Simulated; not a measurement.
## Al(100) / 5 layers LiH / Al(100) under bias

Wanted: I(V), the biased transmission and the potential profile of Al(100) / 5 layers LiH / Al(100).

Program: an electronic-structure code. Level of theory: plane-wave DFT, PBE+D3(BJ), PAW files; relaxation of a short slab with its lowest layers held, in the first sound run; inputs show where later runs differ. Results are calculated unless marked as measured.

### Step 1. The starting structure

The cell holds 18 atoms: 8 Al, 5 H and 5 Li. Cell: a = 2.862 Å, b = 2.862 Å, c = 39.343 Å, α = 90.0°, β = 90.0°, γ = 90.0°. It derives from LiH and Al. Vacuum lies along c.

### Step 2. Relaxation of a short slab

The distances at the junction aren't known in advance. A short slab of four layers a side finds them cheaply; its lowest layers are held. D3(BJ) dispersion is added in case the barrier binds weakly; it also acts between the metal's atoms, where it tends to overbind.

Contents of input.yaml:

```yaml
crystal:
  lattice:
    - [2.862347037, 0.0, 0.0]
    - [0.0, 2.862347037, 0.0]
    - [0.0, 0.0, 39.3429233167]
  atoms:
    - { symbol: Al, position: [0.5, 0.5, 0.1525051901] }
    - { symbol: Al, position: [0.0, 0.0, 0.203949893] }
    - { symbol: Al, position: [0.5, 0.5, 0.2553945958] }
    - { symbol: Al, position: [0.0, 0.0, 0.3068392987] }
    - { symbol: H, position: [0.0, 0.0, 0.3571958394] }
    - { symbol: Li, position: [0.5, 0.5, 0.3571958394] }
    - { symbol: H, position: [0.5, 0.5, 0.4095347709] }
    - { symbol: Li, position: [0.0, 0.0, 0.4095347709] }
    - { symbol: H, position: [0.0, 0.0, 0.4618737025] }
    - { symbol: Li, position: [0.5, 0.5, 0.4618737025] }
    - { symbol: H, position: [0.5, 0.5, 0.514212634] }
    - { symbol: Li, position: [0.0, 0.0, 0.514212634] }
    - { symbol: H, position: [0.0, 0.0, 0.5665515655] }
    - { symbol: Li, position: [0.5, 0.5, 0.5665515655] }
    - { symbol: Al, position: [0.0, 0.0, 0.6169081062] }
    - { symbol: Al, position: [0.5, 0.5, 0.6683528091] }
    - { symbol: Al, position: [0.0, 0.0, 0.719797512] }
    - { symbol: Al, position: [0.5, 0.5, 0.7712422148] }
kpoints:
  mp_grid: { grid: [9, 9, 1] }
hamiltonian:
  xc: pbe
  dispersion: d3bj
scf:
  occupations: { method: fermi_dirac, width: 0.1 }
relax:
  f_tol: 0.03
  max_steps: 80
  constraints: [{ sites: [0, 1] }]
output:
  write_potential: true
  write_density: true
  volumetric_format: npy
```

Started as:

```
dft run input.yaml --threads 8 --pin off --max-ram 14336MiB --backend cpu --events-out ev --progress --plain --runs-dir out
```

Numbers of over 12 decimals in the logs are rounded to 6 here.

Output:

```text
Warning: crystal.symmetry: narrowed to the stabiliser of the relax constraints — unitary ops 16 → 8; lowered at sites 0, 1, 16, 17 (the operations that carried what is held of a site onto what its image site leaves free; the constrained walk keeps no symmetry that its constraints do not admit)
Engine: dft, aarch64-unknown-linux-gnu
Pseudopotentials: kind: paw
Pseudopotential: Al, paw, valence charge 3, recommended cutoff 420 eV (normal), Al.paw
Pseudopotential: H, paw, valence charge 1, recommended cutoff 420 eV (normal), H.paw
Pseudopotential: Li, paw, valence charge 3, recommended cutoff 420 eV (normal), Li.paw
Functional definition: PBE
  parameter kappa = 0.804
  parameter beta = 0.066725
  exchange = pbe_x(kappa = kappa, mu = beta*pi^2/3)
  correlation = pbe_c(beta = beta)
Crystal: 18 atoms, lattice volume = 322.338 Å³
Basis set: ecut = 420 eV, 6335 PW (Γ), exchange–correlation on 40×40×540 points (8 copies of the dense FFT grid, shifted against one another)
Bands: 40, of which v1, the nominal top of the filled ones, is band 22 counted from 1 (21 counted from 0)
Symmetry: 8 space group operations
k-points: 15 of 81
Non-local potential: Al, projectors of the file, l = 0: 2, l = 1: 2, l = 2: 1
Non-local potential: H, projectors of the file, l = 0: 2, l = 1: 1
Non-local potential: Li, projectors of the file, l = 0: 3, l = 1: 2, l = 2: 1
PAW form: soft (Blöchl's): semilocal exchange-correlation on the pseudo side does not see the compensation charge
PAW one-centre angular grid: Al, 110 points (default); XC on 64 Gauss nodes
PAW one-centre angular grid: H, 110 points (default); XC on 64 Gauss nodes
PAW one-centre angular grid: Li, 110 points (default); XC on 64 Gauss nodes
Initial density: superposition of atomic densities (neutral atoms: chi_scale 0, normalization atom), corrected by the library's trained network
Initial wavefunctions: pseudopotential atomic-orbital guess
Functional: x = pbe(κ = 0.804, μ = 0.219515), c = pbe(β = 0.066725)
SCF iter   1: F=—  HF=-5408.656227 eV  |F-HF|=—  |Δ(HF+E_count)|=         —  Δρ=1.88e-3  dr2=3.15e-1  ethr=1.77e-3  ⟨swp⟩=12.6  Hψ=4151  notcnv=0  defer=24
preconditioner: auto → LDOS  [metal: Δε(μ)=0.033 eV  Ē_g=7.792 eV  σ=0.100 eV  W_gap=0.08  n_scr=24 (ndim 8)  ℏωp=12.1 eV  f_vac=0.271  D(μ)=5.40/eV (n_scr^D=20)  β→1.0]
SCF iter   2: F=—  HF=-5408.650303 eV  |F-HF|=—  |Δ(HF+E_count)|=   5.92e-3  Δρ=5.09e-4  dr2=2.10e-3  ethr=7.16e-4  ⟨swp⟩=1.6  Hψ=740  notcnv=0  defer=47
SCF iter   3: F=—  HF=-5408.650919 eV  |F-HF|=—  |Δ(HF+E_count)|=   6.16e-4  Δρ=1.26e-4  dr2=5.55e-4  ethr=4.77e-6  ⟨swp⟩=2.3  Hψ=807  notcnv=0  defer=47
SCF iter   4: F=—  HF=-5408.650906 eV  |F-HF|=—  |Δ(HF+E_count)|=   1.37e-5  Δρ=4.29e-5  dr2=2.27e-5  ethr=1.26e-6  ⟨swp⟩=1.5  Hψ=606  notcnv=0  defer=46
iter 5 did not close the SCF: its close was put off for the readings that it lacked (scf_convergence_deferred on its scf_iter line)
SCF iter   5: F=-5408.650900 eV  HF=-5408.650903 eV  |F-HF|=3.14e-6  |Δ(HF+E_count)|=   2.51e-6  Δρ=1.61e-5  dr2=4.06e-6  ethr=5.15e-8  ⟨swp⟩=2.2  Hψ=784  notcnv=0  defer=46
SCF iter   6: F=-5408.650903 eV  HF=-5408.650903 eV  |F-HF|=5.82e-8  |Δ(HF+E_count)|=   5.86e-7  Δρ=4.91e-6  dr2=2.01e-7  ethr=9.23e-9  ⟨swp⟩=9.2  Hψ=3651  notcnv=0
SCF 1 converged in 6 iterations: F = -5408.650903 eV  dr2 = 2.01e-7
  greatest PAW one-centre occupation: 1.000 electrons in one spin orbital (limit 2), on the Li atom at site 5 (counted from 0), in its partial waves of l = 0
relax step   1: F+E_penalty+E_count = -5408.65090267 eV  Δ(F+E_penalty+E_count) = +0.000e0 eV  max|allowed force component| = 2.716e-1 eV/Å  Δτ_max = 0.0000 Å  (6 SCF iters, dr2 threshold 2.25e-5 eV, accepted)
Initial density: handed on by an earlier stage of this run
Initial wavefunctions: those handed on with the density
iter 1 solved again at ethr=1.26e-3 eV; its pass at ethr=3.10e-3 eV (dr2=5.52e-1 eV) is discarded
SCF iter   1: F=—  HF=-5408.810695 eV  |F-HF|=—  |Δ(HF+E_count)|=         —  Δρ=7.54e-3  dr2=4.80e-1  ethr=1.26e-3  ⟨swp⟩=1.1  Hψ=2415  notcnv=0  defer=75
preconditioner: auto → LDOS  [metal: Δε(μ)=0.052 eV  Ē_g=7.775 eV  σ=0.100 eV  W_gap=0.13  n_scr=24 (ndim 8)  ℏωp=12.1 eV  f_vac=0.268  D(μ)=5.49/eV (n_scr^D=20)  β→1.0]
SCF iter   2: F=—  HF=-5408.747481 eV  |F-HF|=—  |Δ(HF+E_count)|=   6.32e-2  Δρ=1.51e-3  dr2=4.39e-2  ethr=1.09e-3  ⟨swp⟩=2.3  Hψ=743  notcnv=0  defer=78
SCF iter   3: F=—  HF=-5408.743999 eV  |F-HF|=—  |Δ(HF+E_count)|=   3.48e-3  Δρ=4.73e-4  dr2=2.65e-3  ethr=9.98e-5  ⟨swp⟩=2.0  Hψ=825  notcnv=0  defer=83
SCF iter   4: F=—  HF=-5408.743870 eV  |F-HF|=—  |Δ(HF+E_count)|=   1.29e-4  Δρ=1.59e-4  dr2=3.58e-4  ethr=6.03e-6  ⟨swp⟩=2.2  Hψ=761  notcnv=0  defer=79
SCF iter   5: F=—  HF=-5408.743795 eV  |F-HF|=—  |Δ(HF+E_count)|=   7.55e-5  Δρ=4.68e-5  dr2=3.49e-5  ethr=8.14e-7  ⟨swp⟩=2.1  Hψ=696  notcnv=0  defer=79
SCF iter   6: F=—  HF=-5408.743795 eV  |F-HF|=—  |Δ(HF+E_count)|=   5.89e-7  Δρ=1.75e-5  dr2=5.20e-6  ethr=1.05e-8  ⟨swp⟩=11.2  Hψ=4315  notcnv=0
SCF iter   7: F=-5408.743796 eV  HF=-5408.743796 eV  |F-HF|=1.10e-7  |Δ(HF+E_count)|=   4.73e-7  Δρ=3.16e-6  dr2=1.71e-7  ethr=1.05e-8  ⟨swp⟩=9.9  Hψ=3208  notcnv=0
SCF 2 converged in 7 iterations: F = -5408.743796 eV  dr2 = 1.71e-7
  greatest PAW one-centre occupation: 1.000 electrons in one spin orbital (limit 2), on the Li atom at site 9 (counted from 0), in its partial waves of l = 0
relax step   2: F+E_penalty+E_count = -5408.74379564 eV  Δ(F+E_penalty+E_count) = -9.289e-2 eV  max|allowed force component| = 1.940e-1 eV/Å  Δτ_max = 0.1871 Å  (7 SCF iters, dr2 threshold 4.61e-6 eV, accepted)
iter 1 solved again at ethr=1.10e-3 eV; its pass at ethr=3.10e-3 eV (dr2=4.84e-1 eV) is discarded
SCF iter   1: F=—  HF=-5408.832313 eV  |F-HF|=—  |Δ(HF+E_count)|=         —  Δρ=6.34e-3  dr2=5.03e-1  ethr=1.10e-3  ⟨swp⟩=1.0  Hψ=2246  notcnv=0  defer=90
preconditioner: auto → LDOS  [metal: Δε(μ)=0.067 eV  Ē_g=7.761 eV  σ=0.100 eV  W_gap=0.17  n_scr=24 (ndim 8)  ℏωp=12.1 eV  f_vac=0.266  D(μ)=5.03/eV (n_scr^D=20)  β→1.0]
SCF iter   2: F=—  HF=-5408.766551 eV  |F-HF|=—  |Δ(HF+E_count)|=   6.58e-2  Δρ=1.54e-3  dr2=4.23e-2  ethr=1.10e-3  ⟨swp⟩=2.7  Hψ=895  notcnv=0  defer=91
SCF iter   3: F=—  HF=-5408.761704 eV  |F-HF|=—  |Δ(HF+E_count)|=   4.85e-3  Δρ=6.46e-4  dr2=7.51e-3  ethr=9.61e-5  ⟨swp⟩=2.3  Hψ=926  notcnv=0  defer=96
SCF iter   4: F=—  HF=-5408.759951 eV  |F-HF|=—  |Δ(HF+E_count)|=   1.75e-3  Δρ=2.19e-4  dr2=4.98e-4  ethr=1.71e-5  ⟨swp⟩=2.1  Hψ=628  notcnv=0  defer=96
SCF iter   5: F=—  HF=-5408.760213 eV  |F-HF|=—  |Δ(HF+E_count)|=   2.62e-4  Δρ=6.74e-5  dr2=5.45e-5  ethr=1.13e-6  ⟨swp⟩=2.1  Hψ=761  notcnv=0  defer=96
SCF iter   6: F=—  HF=-5408.760211 eV  |F-HF|=—  |Δ(HF+E_count)|=   2.35e-6  Δρ=1.78e-5  dr2=3.43e-6  ethr=1.24e-7  ⟨swp⟩=1.9  Hψ=588  notcnv=0  defer=95
SCF iter   7: F=-5408.760211 eV  HF=-5408.760211 eV  |F-HF|=1.50e-8  |Δ(HF+E_count)|=   4.76e-7  Δρ=2.61e-6  dr2=6.19e-8  ethr=5.35e-9  ⟨swp⟩=10.3  Hψ=3518  notcnv=0
SCF 3 converged in 7 iterations: F = -5408.760211 eV  dr2 = 6.19e-8
relax step   3: F+E_penalty+E_count = -5408.76021120 eV  Δ(F+E_penalty+E_count) = -1.642e-2 eV  max|allowed force component| = 1.215e-1 eV/Å  Δτ_max = 0.1499 Å  (7 SCF iters, dr2 threshold 2.35e-6 eV, accepted)
[...]
relax step   4: F+E_penalty+E_count = -5408.77010308 eV  Δ(F+E_penalty+E_count) = -9.892e-3 eV  max|allowed force component| = 3.104e-2 eV/Å  Δτ_max = 0.0721 Å  (5 SCF iters, dr2 threshold 5.78e-6 eV, accepted)
[...]
relax step   5: F+E_penalty+E_count = -5408.77126696 eV  Δ(F+E_penalty+E_count) = -1.164e-3 eV  max|allowed force component| = 2.300e-2 eV/Å  Δτ_max = 0.0500 Å  (6 SCF iters, accepted)
[...]
relax step   6: F+E_penalty+E_count = -5408.77287405 eV  Δ(F+E_penalty+E_count) = -1.607e-3 eV  max|allowed force component| = 2.302e-2 eV/Å  Δτ_max = 0.1101 Å  (7 SCF iters, accepted)
SCF iter   1: F=—  HF=-5408.776702 eV  |F-HF|=—  |Δ(HF+E_count)|=         —  Δρ=2.01e-3  dr2=1.04e-1  ethr=1.01e-3  ⟨swp⟩=3.9  Hψ=1485  notcnv=0  defer=103
preconditioner: auto → LDOS  [metal: Δε(μ)=0.048 eV  Ē_g=7.713 eV  σ=0.100 eV  W_gap=0.12  n_scr=24 (ndim 8)  ℏωp=12.1 eV  f_vac=0.260  D(μ)=5.00/eV (n_scr^D=20)  β→1.0]
SCF iter   2: F=—  HF=-5408.773535 eV  |F-HF|=—  |Δ(HF+E_count)|=   3.17e-3  Δρ=3.32e-4  dr2=4.74e-3  ethr=2.37e-4  ⟨swp⟩=1.2  Hψ=723  notcnv=0  defer=102
SCF iter   3: F=—  HF=-5408.773173 eV  |F-HF|=—  |Δ(HF+E_count)|=   3.62e-4  Δρ=8.26e-5  dr2=8.46e-5  ethr=1.08e-5  ⟨swp⟩=2.0  Hψ=657  notcnv=0  defer=102
SCF iter   4: F=—  HF=-5408.773399 eV  |F-HF|=—  |Δ(HF+E_count)|=   2.26e-4  Δρ=2.46e-5  dr2=2.26e-5  ethr=1.92e-7  ⟨swp⟩=2.1  Hψ=744  notcnv=0  defer=102
SCF iter   5: F=—  HF=-5408.773398 eV  |F-HF|=—  |Δ(HF+E_count)|=   1.15e-6  Δρ=6.63e-6  dr2=9.99e-7  ethr=5.14e-8  ⟨swp⟩=1.9  Hψ=549  notcnv=0  defer=102
SCF iter   6: F=-5408.773398 eV  HF=-5408.773398 eV  |F-HF|=1.16e-8  |Δ(HF+E_count)|=   2.43e-8  Δρ=2.68e-6  dr2=6.30e-8  ethr=2.27e-10  ⟨swp⟩=9.9  Hψ=3289  notcnv=0
SCF 7 converged in 6 iterations: F = -5408.773398 eV  dr2 = 6.30e-8
relax step   7: F+E_penalty+E_count = -5408.77339804 eV  Δ(F+E_penalty+E_count) = -5.240e-4 eV  max|allowed force component| = 1.097e-2 eV/Å  Δτ_max = 0.0503 Å  (6 SCF iters, accepted)
NSCF: frozen V_eff on 15 k-points
the band table was solved once a step of the walk had ended and its energy, with any forces and stress, was formed, with the checks that follow a solve (4554 applications of the Hamiltonian). They found nothing against the state; the energy, forces and stress were not computed again (output.eigenvalues in the input reference)
WARN: The output density's exchange-correlation potential varies sharply where the density is thin. Do not read a vacuum level from v_tot or v_xc, or from such a field of the output density. On a cell that repeats whose density bears no net charge and no dipole along the vacuum's axis use v_es (v_loc + v_h of the components); under efield.dipole_correction with no amplitude use v_es + v_field, which holds any externa [...]
SCF converged after 6 iterations
Free energy (F): -5408.773398 eV
Harris-Foulkes:  -5408.773398 eV  (|F-HF|=1.16e-8)
Internal energy: -5408.617162 eV  (E = F + TS)
E sigma→0 (E₀):  -5408.695280 eV
Entropy (-TS):   -0.156237 eV (-8.680 meV/atom)
Fermi energy:    2.490984 eV
--- Per-component energies (eV) ---
  E_band       = -492.239456
  E_kinetic    = 352.370067
  E_local      = -18737.546994  (includes V_loc(G=0)·N_el)
  E_nonlocal   = -75.389779
  E_hartree    = 9209.531887
  E_xc         = -413.617749
  E_vxc        = -355.061113  (∫ρ·V_xc dr)
  E_paw        = -3845.861254  (= ΣΔE_a)
  E_vpaw       = -95.686059  (= ΣTr[D̂ρ^β])
  E_aug_tail   = -0.005551  (compensation charges beyond the density's cutoff)
  E_ewald      = 8105.731863
  E_disp       = -3.829652  (pairwise vdW)
  E_smearing   = -0.156237  (= −TS)
  E_closure    = 0.000000  (closes the sum)
  Σ components = -5408.773398   (vs F -5408.773398, Δ=0.00e0)
--- Forces (eV/Å), atoms counted from 1 ---
  atom   1  Al    -0.00000000     0.00000000    -0.08699929
  atom   2  Al     0.00000000     0.00000000     0.07364871
  atom   3  Al     0.00000000    -0.00000000     0.00109588
  atom   4  Al     0.00000000     0.00000000     0.00617691
  atom   5  H      0.00000000     0.00000000     0.00597240
  atom   6  Li    -0.00000000     0.00000000    -0.00082615
  atom   7  H     -0.00000000    -0.00000000    -0.00012440
  atom   8  Li     0.00000000    -0.00000000     0.00162864
  atom   9  H      0.00000000     0.00000000     0.00529333
  atom  10  Li    -0.00000000    -0.00000000    -0.00356718
  atom  11  H      0.00000000     0.00000000     0.00161706
  atom  12  Li     0.00000000    -0.00000000     0.00136057
  atom  13  H      0.00000000     0.00000000     0.00162949
  atom  14  Li    -0.00000000    -0.00000000    -0.00208683
  atom  15  Al    -0.00000000     0.00000000    -0.00162653
  atom  16  Al     0.00000000    -0.00000000     0.00668409
  atom  17  Al    -0.00000000     0.00000000    -0.01097287
  atom  18  Al     0.00000000     0.00000000     0.00103208
  max |Σ_I F_I| component: 6.41e-5 eV/Å
--- Band table (eV; the first three rows and the last of 15) ---
  k-point 0: bands = [... 18 lower, 0.9182, 1.4098, 3.8343, 4.2436, 5.7084, 6.2901, 6.9291, 7.2571, ... 14 higher]
  k-point 1: bands = [... 18 lower, 1.0947, 1.5036, 4.0367, 4.4026, 5.4400, 5.5176, 5.8481, 6.4585, ... 14 higher]
  k-point 2: bands = [... 18 lower, 1.6056, 1.7956, 2.4327, 2.5114, 3.5899, 3.6435, 4.6772, 4.9311, ... 14 higher]
  k-point 14: bands = [... 18 lower, 1.5375, 1.6155, 2.0438, 2.0601, 2.7851, 2.8449, 2.9865, 3.0269, ... 14 higher]
--- Relaxed structure (7 steps of the walk, 7 accepted, 0 SCFs on fresh bases) ---
  F+E_penalty+E_count = -5408.77339804 eV   max|allowed force component| = 1.097e-2 eV/Å
  atoms:
    - { symbol: Al, position: [0.5, 0.5, 0.152505] }
    - { symbol: Al, position: [0.0, 0.0, 0.203950] }
    - { symbol: Al, position: [0.5, 0.5, 0.256928] }
    - { symbol: Al, position: [6.565958065788986e-18, 0.0, 0.309298] }
    - { symbol: H, position: [2.377087379299569e-17, 0.0, 0.366097] }
    - { symbol: Li, position: [0.5, 0.5, 0.365525] }
    - { symbol: H, position: [0.5, 0.5, 0.415663] }
    - { symbol: Li, position: [1.7470594207548016e-17, 0.0, 0.416077] }
    - { symbol: H, position: [8.379453926996114e-18, 0, 0.465011] }
    - { symbol: Li, position: [0.5, 0.5, 0.465139] }
    - { symbol: H, position: [0.5, 0.5, 0.514409] }
    - { symbol: Li, position: [-1.3885346184637587e-19, 0, 0.514161] }
    - { symbol: H, position: [-7.05297589433272e-18, 0.0, 0.563910] }
    - { symbol: Li, position: [0.5, 0.5, 0.564780] }
    - { symbol: Al, position: [1.2364017944478902e-17, 0, 0.621538] }
    - { symbol: Al, position: [0.5, 0.5, 0.674450] }
    - { symbol: Al, position: [2.2775387893772505e-17, 0, 0.728326] }
    - { symbol: Al, position: [0.5, 0.5, 0.780814] }
```

Run time: 16 s. Hardware: 8 threads of Arm Neoverse V1, shared host; peak memory 0.88 GiB; 2 min of CPU time.

Relaxation path:

```
step  energy less that of the first step (eV)  largest force component (eV/Å)
   1                                   0.0000                          0.2716
   2                                  -0.0929                          0.1940
   3                                  -0.1093                          0.1215
   4                                  -0.1192                          0.0310
   5                                  -0.1204                          0.0230
   6                                  -0.1220                          0.0230
   7                                  -0.1225                          0.0110
```

The atoms that moved most (Å):

```
atom     dx     dy     dz  length
Al18  0.000  0.000  0.377   0.377
  H5  0.000  0.000  0.350   0.350
Al17  0.000  0.000  0.336   0.336
 Li6  0.000  0.000  0.328   0.328
 Li8  0.000  0.000  0.257   0.257
  H7  0.000  0.000  0.241   0.241
Al16  0.000  0.000  0.240   0.240
Al15  0.000  0.000  0.182   0.182
```

Numbers from this step:

| Quantity | Value |
| --- | --- |
| free energy | -5408.7734 eV |
| energy at zero smearing | -5408.6953 eV |
| Fermi energy | 2.491 eV |

The largest force component on a free atom ends at 0.011 eV/Å, under the tolerance of 0.03, after 7 steps.

[end of part 1 of 2]

[Logs are printed without paths, hosts, clocks, repeated set-up lines and the standing remarks that a program may print on its own settings, such as how far it seeks lower states.]

[Hosts, paths, dates, database ids (printed as entryN), source tags and the programs' standing remarks are cut or masked in the printed files.]
